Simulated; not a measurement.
# From PBE to G0W0: PtSe2/PtSe2 (1T bilayer), part 2 of 2

How far does one-shot GW move the PBE gap of PtSe2/PtSe2 (1T bilayer)?

PBE, then G0W0 on it, plane waves, PAW. Known limits of the many-body steps: not at the basis limit; coarse mesh for a sheet; no spin polarisation; d states lean on the start; no spin-orbit coupling.

So far. Step 2 (Bands along the symmetry lines): The gap is indirect, with the least direct gap 0.64 eV higher. Step 3 (The quasiparticle correction): The gap on the mesh goes from 0.86 eV to 1.41 eV, a correction of +0.55 eV. Between the two edge states, bare exchange in place of the xc potential would open the gap by 4.49 eV, and correlation takes back 3.93 eV. The start differs from the 0.44 eV found before because this mesh misses an edge.

### Step 3. The quasiparticle correction (continued)

Level of this step: G0W0 on PBE, plane waves, PAW.

The parts of the quasiparticle energy at the two band edges (eV; QP = start + Σx + Σc − Vxc):

```
 run               edge  start      Σx     Σc     Vxc     Z     QP
G0W0        valence top  -5.16  -19.08   1.18  -17.75  0.72  -5.31
G0W0  conduction bottom  -4.30  -16.63  -2.75  -19.78  0.72  -3.89
```

### Step 4. What spin-orbit coupling does to the gap

Spin-orbit coupling can split or shift the edges; a non-collinear run measures by how much.

This step: DFT, PBE with spin-orbit coupling, plane waves, PAW.

input.yaml

```yaml
crystal:
  lattice:
    - [3.7215305215, 0.0, 0.0]
    - [-1.8607652608, 3.2229399726, 0.0]
    - [0.0, 0.0, 39.0]
  atoms:
    - { symbol: Pt, position: [0.0, 0.0, 0.4328472593] }
    - { symbol: Se, position: [0.3333333333, 0.6666666667, 0.4662618763] }
    - { symbol: Se, position: [0.6666666667, 0.3333333333, 0.3989629108] }
    - { symbol: Pt, position: [0.3333333333, 0.6666666667, 0.5671668297] }
    - { symbol: Se, position: [0.0, 0.0, 0.6010370892] }
    - { symbol: Se, position: [0.6666666667, 0.3333333333, 0.5335458039] }
  periodic: [true, true, false]
kpoints:
  mp_grid: { grid: [6, 6, 1] }
  band_path:
    path:
      - [0.0, 0.0, 0.0]
      - [0.5, 0.0, 0.0]
      - [0.3333333333, 0.3333333333, 0.0]
      - [0.0666666667, 0.0666666667, 0.0]
      - [0.25, 0.0, 0.0]
      - [0.2, 0.0, 0.0]
    npoints: 1
hamiltonian:
  xc: pbe
scf:
  occupations: { method: fermi_dirac, width: 0.02 }
  n_extra_bands: 12
magnetization:
  noncollinear: true
  spin_orbit: true
output:
  eigenvalues: true
```

Command:

```bash
> dft run input.yaml --threads 8 --pin off --max-ram 17510MiB --backend cpu --events-out ev --progress --plain --runs-dir out
```

Numbers of over 12 decimals in the logs are rounded to 6 here.

Output:

```text
[...]
non-collinear run that drives no moment, with spin-orbit: no starting moment large enough to seed its density (crystal.atoms[].spin), no starting occupations that ask for one, no magnetisation constraint and no magnetic field, so the semilocal B_xc is pinned to zero
Crystal: 6 atoms, lattice volume = 467.777 Å³
Basis set: ecut = 420 eV, 9215 PW (Γ)
Bands: 112, of which v1, the nominal top of the filled ones, is band 100 counted from 1 (99 counted from 0)
Symmetry: 6 space group operations + 6 with time reversal
[...]
k-points: 7 of 36 (time reversal used)
Projection manifold: j_resolved (fully-relativistic pseudo-atomic orbitals)
[...]
SCF iter   1: F=—  HF=-46996.119788 eV  |F-HF|=—  |Δ(HF+E_count)|=         —  Δρ=4.27e-2  dr2=9.11e0  dr2_m=0.00e0 (ungated)  ethr=3.10e-3  |M|=0.00e0 ∫|m|=0.00e0 μB  |m|>n=0.0e0 m-floor=0.0e0 τ_xc=0.0e0  β_m=0.30  ⟨swp⟩=15.1  Hψ=5166  notcnv=0
[...]
spin=Noncollinear: Resta preconditioning applied to the charge; magnetization (m_x, m_y, m_z) channels mix plain (no charge-response kernel on spin).
SCF iter   2: F=—  HF=-46994.589799 eV  |F-HF|=—  |Δ(HF+E_count)|=    1.53e0  Δρ=1.65e-2  dr2=4.89e-1  dr2_m=0.00e0 (ungated)  ethr=3.10e-3  |M|=0.00e0 ∫|m|=0.00e0 μB  |m|>n=0.0e0 m-floor=0.0e0 τ_xc=0.0e0  β_m=0.31  ⟨swp⟩=3.1  Hψ=1553  notcnv=0  defer=28
[...]
SCF iter  13: F=-46994.513052 eV  HF=-46994.513052 eV  |F-HF|=2.88e-8  |Δ(HF+E_count)|=   9.39e-8  Δρ=1.49e-6  dr2=5.43e-8  dr2_m=0.00e0 (ungated)  ethr=1.00e-10  |M|=0.00e0 ∫|m|=0.00e0 μB  |m|>n=0.0e0 m-floor=0.0e0 τ_xc=0.0e0  ⟨swp⟩=3.0  Hψ=2179  notcnv=0
SCF 1 converged in 13 iterations: F = -46994.513052 eV  dr2 = 5.43e-8
[...]
SCF converged after 13 iterations
Magnetization: |M| = 0.0000 μB,  M = (+0.0000, +0.0000, +0.0000) μB
Absolute magnetization: 0.0000 μB (∫|m|)
  site 0: m = (+0.0000, +0.0000, +0.0000) μB, |m| = 0.0000 μB  (R = 1.04 Å)
  site 1: m = (+0.0000, +0.0000, +0.0000) μB, |m| = 0.0000 μB  (R = 1.04 Å)
  site 2: m = (+0.0000, +0.0000, +0.0000) μB, |m| = 0.0000 μB  (R = 1.04 Å)
  site 3: m = (+0.0000, +0.0000, +0.0000) μB, |m| = 0.0000 μB  (R = 1.04 Å)
  site 4: m = (+0.0000, +0.0000, +0.0000) μB, |m| = 0.0000 μB  (R = 1.04 Å)
  site 5: m = (+0.0000, +0.0000, +0.0000) μB, |m| = 0.0000 μB  (R = 1.04 Å)
Free energy (F): -46994.513052 eV
[...]
Internal energy: -46994.513052 eV  (E = F + TS)
E sigma→0 (E₀):  -46994.513052 eV
Fermi energy:    -4.691514 eV
[...]
--- Band table (eV; the first three rows and the last of 7) ---
  k-point 0: bands = [... 96 lower, -5.4469, -5.4469, -5.2144, -5.2144, -2.9585, -2.9585, -2.9103, -2.9103, ... 8 higher]
  k-point 1: bands = [... 96 lower, -5.6343, -5.6214, -5.1196, -5.1024, -4.0630, -4.0228, -3.7465, -3.7154, ... 8 higher]
  k-point 2: bands = [... 96 lower, -6.3304, -6.2943, -5.9608, -5.9468, -4.1507, -4.1413, -3.4342, -3.4106, ... 8 higher]
  k-point 6: bands = [... 96 lower, -6.6051, -6.4724, -6.4489, -6.4301, -4.3077, -4.2571, -4.0097, -3.9818, ... 8 higher]
```

It took 36 s on 8 threads of Arm Neoverse V2, shared host; peak memory 4.9 GiB; 4.6 min of CPU time.

Numbers from this step:

| Item | Value |
| --- | --- |
| gap | 0.3937 eV |
| valence top at | k = (0.067, 0.067, 0.000) |
| conduction bottom at | k = (0.250, 0.000, 0.000) |
| least direct gap | 0.9908 eV |
| cell height | 39.00 Å |
| thickness between outer atoms | 7.881 Å |
| ionisation potential (top face) | 4.832 eV |
| electron affinity (top face) | 4.438 eV |

The gap stands −0.05 eV against PBE.

With spin-orbit coupling the PBE gap goes from 0.441 eV to 0.394 eV, a change of −0.048 eV, read at the same corners and edge points and on the mesh. Added to the G0W0 gap, 1.414 eV, it gives 1.366 eV.

### Step 5. What came out

| Item | Value |
| --- | --- |
| PBE gap | 0.44 eV, indirect |
| G0W0 gap on the mesh | 1.41 eV, from k = (0.000, 0.167, 0.000) to k = (0.333, 0.333, 0.000) |
| with the spin-orbit change | 1.37 eV |
| GW settings | 6×6×1 mesh, 689 empty bands, screening to 75 eV |
| known limits | not at the basis limit; coarse mesh for a sheet; no spin polarisation; d states lean on the start |

What this shows: The starting gap on the GW mesh lies 0.42 eV above that of the first step, which used other files or more points, so the gap over the zone is lower by roughly that much. The correction moves the gap on the mesh from 0.86 eV to 1.41 eV (+0.55 eV): the valence edge shifts by −0.14 eV and the conduction edge by +0.41 eV on the run's own scale; in a sheet such absolute shifts are far from their band limit. Z is 0.72 and 0.72 at the edges, as usual for well-defined quasiparticles. The GW step took 11 min, about 93 times the 7.3 s of the PBE step. The run is at finite bands, cutoff and mesh; with a second rung (328 bands and 41 eV gave 1.35 eV, 739 bands and 75 eV 1.41 eV), a line in one over the bands estimates the limit at 1.46 eV on this mesh. The mesh in the plane is coarse for a sheet; gap and any exciton binding can still move on denser ones. The runs have no spin polarisation. For a closed low-spin shell that is the natural state; where a d or f shell is open it is a constraint, and the gap is then not the crystal's own. With d states at the gap, one-shot GW leans hard on its start.

[Paths, hosts, dates, memory and timing lines, banners, echoed tables and standing remarks are left out of the program output.]

[Logs are printed without paths, hosts, clocks, repeated set-up lines and the standing remarks that a program may print on its own settings, such as how far it seeks lower states.]

[Runs of the session that timed out or met a known fault of the program may be left out.]

[Cells called generated may have been cut or substituted from an entry of the Crystallography Open Database or the Materials Project.]

[Hosts, paths, dates, database ids (printed as entryN), source tags and the programs' standing remarks are cut or masked in the printed files.]
